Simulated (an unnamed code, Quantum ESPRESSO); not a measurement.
# Band edges of In2S2, 1 layer under strain, part 2 of 2

Wanted: deformation of the bands of In2S2, 1 layer, driven from Python.

Quantum ESPRESSO 7.5; plane-wave DFT, PBE, GBRV ultrasoft pseudopotentials; geometry by the unnamed code with PAW datasets.

So far: The structure; Geometry from the unnamed code.

### 3. Running the series

Under ESM bc1 levels count from the vacuum, or from the mean of the two vacuum levels where the sheet has a dipole, so band edges at unlike strains can be compared.

Level of this step: plane-wave DFT, PBE, GBRV ultrasoft pseudopotentials (Quantum ESPRESSO 7.5).

Contents of run.py:

```python
import json
import numpy as np
from ase import Atoms
from ase.calculators.espresso import Espresso, EspressoProfile

profile = EspressoProfile(command='mpirun -n 2 pw.x -nk 2', pseudo_dir='../pseudo')
pseudopotentials = {'In': 'in_pbe_v1.4.uspp.F.UPF', 'S': 's_pbe_v1.4.uspp.F.UPF'}
system = {'ecutwfc': 40, 'ecutrho': 200, 'occupations': 'smearing', 'smearing': 'fd', 'degauss': 0.002}


def calculator(name, kpts, **extra):
    data = dict(control=dict(tprnfor=True, verbosity='high', disk_io='none'),
                system=system | extra,
                electrons=dict(conv_thr=1e-09, mixing_beta=0.4, mixing_mode='plain',
                               electron_maxstep=100))
    return Espresso(profile=profile, directory=name, pseudopotentials=pseudopotentials, kpts=kpts, input_data=data)


def centre(atoms):
    z = atoms.positions[:, 2]
    atoms.positions[:, 2] -= (z.max() + z.min()) / 2  # ESM wants the slab about z = 0
    return atoms

sheet = Atoms(
    ['S', 'In', 'In', 'S'],
    scaled_positions=[
        [0.3333333333, 0.6666666667, 0.3707459476],
        [0.0000000000, 0.0000000000, 0.4294380745],
        [0.0000000000, 0.0000000000, 0.5705618326],
        [0.3333333333, 0.6666666667, 0.6292541454]],
    cell=[
        [3.922114728673, 0.000000000000, 0.000000000000],
        [-1.961057364337, 3.396650991588, 0.000000000000],
        [0.000000000000, 0.000000000000, 20.012556098200]],
    pbc=True)

rows = []
for strain in [-0.03, -0.015, 0.0, 0.015, 0.03]:
    atoms = sheet.copy()
    atoms.set_cell(sheet.cell.array * [[1 + strain], [1 + strain], [1]], scale_atoms=True)
    atoms = centre(atoms)
    atoms.calc = calculator(f's{strain:+.3f}', (12, 12, 1), assume_isolated='esm', esm_bc='bc1', nbnd=23)
    energy = atoms.get_potential_energy()
    levels = np.array([atoms.calc.get_eigenvalues(kpt=i) for i in range(len(atoms.calc.get_ibz_k_points()))])
    top, bottom = levels[:, 18].max(), levels[:, 19].min()
    direct = (levels[:, 19] - levels[:, 18]).min()
    rows.append([strain, energy, top, bottom, direct])
    print(f'strain {strain:+.3f}: E = {energy:.5f} eV, valence top {top:.3f}, conduction bottom {bottom:.3f}, '
          f'gap {bottom - top:.3f}, least direct gap {direct:.3f} eV')

x, energy, top, bottom, direct = np.array(rows).T
area = np.linalg.norm(np.cross(*sheet.cell[:2]))
stiffness = np.polyfit(x, energy, 2)[0] / area * 16.0218  # C11 + C12, heights clamped
print(f'valence and conduction edges move by {np.polyfit(x, top, 1)[0]:.2f} and {np.polyfit(x, bottom, 1)[0]:.2f} eV per unit biaxial strain')
print(f'C11 + C12 with clamped heights: {stiffness:.1f} N/m')
json.dump(dict(rows=rows, stiffness=stiffness), open('result.json', 'w'))
```

Command:

```console
> OMP_NUM_THREADS=1 python run.py
```

The program printed:

```text
strain -0.030: E = -4289.84803 eV, valence top -6.357, conduction bottom -4.343, gap 2.014, least direct gap 2.125 eV
strain -0.015: E = -4289.91717 eV, valence top -6.352, conduction bottom -4.526, gap 1.826, least direct gap 1.919 eV
strain +0.000: E = -4289.93786 eV, valence top -6.345, conduction bottom -4.704, gap 1.641, least direct gap 1.724 eV
strain +0.015: E = -4289.91608 eV, valence top -6.341, conduction bottom -4.875, gap 1.466, least direct gap 1.544 eV
strain +0.030: E = -4289.85722 eV, valence top -6.340, conduction bottom -5.037, gap 1.304, least direct gap 1.379 eV
valence and conduction edges move by 0.30 and -11.57 eV per unit biaxial strain
C11 + C12 with clamped heights: 114.0 N/m
```

The input that ASE wrote for the first run, and its log:

```
&CONTROL
   verbosity        = 'high'
   tprnfor          = .true.
   disk_io          = 'none'
   pseudo_dir       = '../pseudo'
/
&SYSTEM
   nbnd             = 23
   ecutwfc          = 40
   ecutrho          = 200
   occupations      = 'smearing'
   degauss          = 0.002
   smearing         = 'fd'
   assume_isolated  = 'esm'
   esm_bc           = 'bc1'
   ntyp             = 2
   nat              = 4
   ibrav            = 0
/
&ELECTRONS
   electron_maxstep = 100
   conv_thr         = 1e-09
   mixing_mode      = 'plain'
   mixing_beta      = 0.4
/
&IONS
/
&CELL
/
&FCP
/
&RISM
/
ATOMIC_SPECIES
S 32.06 s_pbe_v1.4.uspp.F.UPF
In 114.818 in_pbe_v1.4.uspp.F.UPF

K_POINTS automatic
12 12 1  0 0 0

CELL_PARAMETERS angstrom
3.80445128681281 0.00000000000000 0.00000000000000
-1.90222564340689 3.29475146184036 0.00000000000000
0.00000000000000 0.00000000000000 20.01255609820000

ATOMIC_POSITIONS angstrom
S -0.0000000002 2.1965009747 -2.5867049052  
In 0.0000000000 0.0000000000 -1.4121254230  
In 0.0000000000 0.0000000000 1.4121217027  
S -0.0000000002 2.1965009747 2.5867049052
```

```text
Program PWSCF v.7.5 starts
[citation notice left out]

     Parallel version (MPI & OpenMP), running on       2 processor cores
     Number of MPI processes:                 2
     Threads/MPI process:                     1

     MPI processes distributed on     1 nodes
[... 1 line left out ...]

Warning: card &CELL ignored
Warning: card &FCP ignored
Warning: card &RISM ignored

     Current dimensions of program PWSCF are:
     Max number of different atomic species (ntypx) = 10
     Max number of k-points (npk) =  40000
     Max angular momentum in pseudopotentials (lmaxx) =  4
     Message from routine setup:
     using ibrav=0 with symmetry is DISCOURAGED, use correct ibrav instead

     K-points division:     npool     =       2
     Subspace diagonalization in iterative solution of the eigenvalue problem:
     a serial algorithm will be used

     G-vector sticks info
     --------------------
     sticks:   dense  smooth     PW     G-vecs:    dense   smooth      PW
     Sum         721     583    163                80751    57915    9413

     Using Slab Decomposition

     bravais-lattice index     =            0
     lattice parameter (alat)  =       7.1894  a.u.
     unit-cell volume          =    1692.8320 (a.u.)^3
     number of atoms/cell      =            4
     number of atomic types    =            2
     number of electrons       =        38.00
     number of Kohn-Sham states=           23
     kinetic-energy cutoff     =      40.0000  Ry
     charge density cutoff     =     200.0000  Ry
     scf convergence threshold =      1.0E-09
     mixing beta               =       0.4000
     number of iterations used =            8  plain     mixing
     Exchange-correlation=  SLA  PW   PBX  PBC
                           (   1   4   3   4   0   0   0)

     Effective Screening Medium Method
     =================================
     Boundary Conditions: Vacuum-Slab-Vacuum
     total charge in unit cell        =   0.0000
     grid points for fit at edges     =        4

[... 10 lines left out ...]
     PseudoPot. # 1 for S  read from file:
     ../pseudo/s_pbe_v1.4.uspp.F.UPF
     Pseudo is Ultrasoft + core correction, Zval =  6.0
     Generated by new atomic code, or converted to UPF format
     Using radial grid of  907 points,  6 beta functions with:
                l(1) =   0
                l(2) =   0
                l(3) =   1
                l(4) =   1
                l(5) =   2
                l(6) =   2
     Q(r) pseudized with  8 coefficients,  rinner =    1.300   1.300   1.300
                                                       1.300   1.300

     PseudoPot. # 2 for In read from file:
     ../pseudo/in_pbe_v1.4.uspp.F.UPF
     Pseudo is Ultrasoft + core correction, Zval = 13.0
     Generated by new atomic code, or converted to UPF format
     Using radial grid of  889 points,  6 beta functions with:
                l(1) =   0
[... 878 lines left out ...]
     estimated scf accuracy    <          5.6E-10 Ry
     smearing contrib. (-TS)   =      -0.00000000 Ry
     internal energy E=F+TS    =    -315.29804232 Ry

     The total energy is F=E-TS. E is the sum of the following terms:
     one-electron contribution =    1600.18261278 Ry
     hartree contribution      =    -792.07712868 Ry
     xc contribution           =     -92.55311509 Ry
     ewald contribution        =   -1030.85041132 Ry

     convergence has been achieved in  36 iterations

     negative rho (up, down):  1.203E-04 0.000E+00

     Forces acting on atoms (cartesian axes, Ry/au):

     atom    1 type  1   force =     0.00000000    0.00000000   -0.01992923
     atom    2 type  2   force =     0.00000000   -0.00000000    0.02019497
     atom    3 type  2   force =     0.00000000   -0.00000000   -0.02019497
     atom    4 type  1   force =    -0.00000000   -0.00000000    0.01992923
     The non-local contrib.  to forces
     atom    1 type  1   force =     0.00000000   -0.00000000    0.25700329
     atom    2 type  2   force =     0.00000000   -0.00000000   -0.16129066
     atom    3 type  2   force =     0.00000000   -0.00000000    0.16129066
     atom    4 type  1   force =     0.00000000    0.00000000   -0.25700329
     The ionic contribution  to forces
     atom    1 type  1   force =     0.00000000   -0.00000000  -48.66353913
     atom    2 type  2   force =    -0.00000000    0.00000000  -53.95714159
     atom    3 type  2   force =    -0.00000000    0.00000000   53.95711145
     atom    4 type  1   force =     0.00000000   -0.00000000   48.66356927
     The local contribution  to forces
     atom    1 type  1   force =     0.00000000   -0.00000000   48.40047871
     atom    2 type  2   force =    -0.00000000   -0.00000000   54.14134354
     atom    3 type  2   force =    -0.00000000   -0.00000000  -54.14072715
     atom    4 type  1   force =     0.00000000   -0.00000000  -48.40048054
     The core correction contribution to forces
     atom    1 type  1   force =    -0.00000000    0.00000000   -0.01381232
     atom    2 type  2   force =     0.00000000    0.00000000   -0.00231674
     atom    3 type  2   force =     0.00000000    0.00000000    0.00236213
     atom    4 type  1   force =    -0.00000000    0.00000000    0.01381232
     The Hubbard contrib.    to forces
     atom    1 type  1   force =     0.00000000    0.00000000    0.00000000
     atom    2 type  2   force =     0.00000000    0.00000000    0.00000000
     atom    3 type  2   force =     0.00000000    0.00000000    0.00000000
     atom    4 type  1   force =     0.00000000    0.00000000    0.00000000
     The SCF correction term to forces
     atom    1 type  1   force =    -0.00000000   -0.00000000   -0.00004563
     atom    2 type  2   force =     0.00000000   -0.00000000   -0.00008376
     atom    3 type  2   force =     0.00000000   -0.00000000    0.00008376
     atom    4 type  1   force =    -0.00000000   -0.00000000    0.00004563

     Total force =     0.040125     Total SCF correction =     0.000135
     Message from routine punch:
     Nothing written, as per user request (disk_io='none')

[... 1 line left out ...]

[... 1 line left out ...]

[... 1 line left out ...]

[... 3 lines left out ...]

[... 1 line left out ...]

[... 2 lines left out ...]

[... 1 line left out ...]

[... 1 line left out ...]

=------------------------------------------------------------------------------=
   JOB DONE.
=------------------------------------------------------------------------------=
```

Read from the output:

```
biaxial stiffness : 114.0 N/m
```

The band edge from the vacuum level by biaxial strain:

```
biaxial strain (%)  valence top (eV)  conduction bottom (eV)
             -3.00             -6.36                   -4.34
             -1.50             -6.35                   -4.53
              0.00             -6.34                   -4.70
              1.50             -6.34                   -4.87
              3.00             -6.34                   -5.04
```

Gap against biaxial strain:

```
biaxial strain (%)  on the mesh (eV)  least direct (eV)
             -3.00              2.01               2.13
             -1.50              1.83               1.92
              0.00              1.64               1.72
              1.50              1.47               1.54
              3.00              1.30               1.38
```

The energy over the lowest by biaxial strain:

```
biaxial strain (%)  energy over the lowest (meV)
             -3.00                          89.8
             -1.50                          20.7
              0.00                             0
              1.50                          21.8
              3.00                          80.6
```

### 4. Running the series: vdW-DF-cx, GBRV ultrasoft

Level of this step: plane-wave DFT, vdW-DF-cx, GBRV ultrasoft pseudopotentials made under PBE (Quantum ESPRESSO 7.5). input_dft overrides the functional of the files.

run.py, as its differences from the input of step 3:

```diff
@@ -7,3 +7,3 @@
 pseudopotentials = {'In': 'in_pbe_v1.4.uspp.F.UPF', 'S': 's_pbe_v1.4.uspp.F.UPF'}
-system = {'ecutwfc': 40, 'ecutrho': 200, 'occupations': 'smearing', 'smearing': 'fd', 'degauss': 0.002}
+system = {'ecutwfc': 40, 'ecutrho': 200, 'input_dft': 'vdw-df-cx', 'occupations': 'smearing', 'smearing': 'fd', 'degauss': 0.002}
```

Command:

```console
> OMP_NUM_THREADS=1 python run.py
```

The program printed:

```text
strain -0.030: E = -4285.20075 eV, valence top -6.451, conduction bottom -4.498, gap 1.953, least direct gap 2.066 eV
strain -0.015: E = -4285.22584 eV, valence top -6.443, conduction bottom -4.676, gap 1.768, least direct gap 1.862 eV
strain +0.000: E = -4285.20455 eV, valence top -6.434, conduction bottom -4.848, gap 1.585, least direct gap 1.671 eV
strain +0.015: E = -4285.14282 eV, valence top -6.428, conduction bottom -5.014, gap 1.414, least direct gap 1.494 eV
strain +0.030: E = -4285.04601 eV, valence top -6.425, conduction bottom -5.171, gap 1.253, least direct gap 1.331 eV
valence and conduction edges move by 0.46 and -11.23 eV per unit biaxial strain
C11 + C12 with clamped heights: 108.5 N/m
```

This step gave:

```
biaxial stiffness : 108.5 N/m
```

Table of band edge from the vacuum level by biaxial strain:

```
biaxial strain (%)  valence top (eV)  conduction bottom (eV)
             -3.00             -6.45                   -4.50
             -1.50             -6.44                   -4.68
              0.00             -6.43                   -4.85
              1.50             -6.43                   -5.01
              3.00             -6.42                   -5.17
```

Table of gap by biaxial strain:

```
biaxial strain (%)  on the mesh (eV)  least direct (eV)
             -3.00              1.95               2.07
             -1.50              1.77               1.86
              0.00              1.59               1.67
              1.50              1.41               1.49
              3.00              1.25               1.33
```

Energy over the lowest against biaxial strain:

```
biaxial strain (%)  energy over the lowest (meV)
             -3.00                          25.1
             -1.50                             0
              0.00                          21.3
              1.50                          83.0
              3.00                           180
```

### 5. Worked from the printed numbers

Under equal strain ε in the plane, E = A (C11 + C12) ε². From the points at ±1.5 %: d²E/dε² = (20.69 + 21.78 − 2 × 0.00) meV / 0.015² = 189 eV, and 189/(2 × 13.322 Å²) × 16.02 = 114 N/m.

### 6. Results

| Quantity | Value |
| --- | --- |
| C11 + C12, heights clamped, PBE, GBRV ultrasoft | 114 N/m |
| gap on the mesh at zero strain, PBE, GBRV ultrasoft | 1.64 eV |
| valence top below the vacuum at zero strain, PBE, GBRV ultrasoft | 6.34 eV |
| shift of the valence top per unit biaxial strain, PBE, GBRV ultrasoft | 0.3 eV |
| shift of the conduction bottom per unit biaxial strain, PBE, GBRV ultrasoft | -11.6 eV |
| C11 + C12, heights clamped, vdW-DF-cx, GBRV ultrasoft (made under PBE) | 109 N/m |
| gap on the mesh at zero strain, vdW-DF-cx, GBRV ultrasoft (made under PBE) | 1.59 eV |
| valence top below the vacuum at zero strain, vdW-DF-cx, GBRV ultrasoft (made under PBE) | 6.43 eV |
| shift of the valence top per unit biaxial strain, vdW-DF-cx, GBRV ultrasoft (made under PBE) | 0.5 eV |
| shift of the conduction bottom per unit biaxial strain, vdW-DF-cx, GBRV ultrasoft (made under PBE) | -11.2 eV |

What this shows: The sheet's biaxial stiffness comes to 114 N/m and its gap at zero strain to 1.64 eV (PBE, GBRV ultrasoft). From −3 % to +3 % the gap on the mesh goes from 2.01 to 1.30 eV; it is indirect at every strain. Heights are clamped under strain, which makes a sheet with several atomic planes too stiff. Zero strain is the PBE cell; under vdW-DF-cx the energy is lowest near -1.4 %, so its stiffness is taken away from its own minimum. Semilocal gaps are too small. Spin-orbit coupling is left out; depending on the atoms that carry the levels of interest, it can split and shift them by tens to hundreds of meV.

[Logs are printed without paths, hosts, clocks, repeated set-up lines and the standing remarks that a program may print on its own settings, such as how far it seeks lower states.]

[Hosts, paths, dates, database ids (printed as entryN), source tags and the programs' standing remarks are cut or masked in the printed files.]

[Maps of the electrostatic potential energy from the unnamed code leave out the sawtooth potential of an applied field or a dipole correction, so their vacuum need not be flat; planar profiles and work functions include it.]
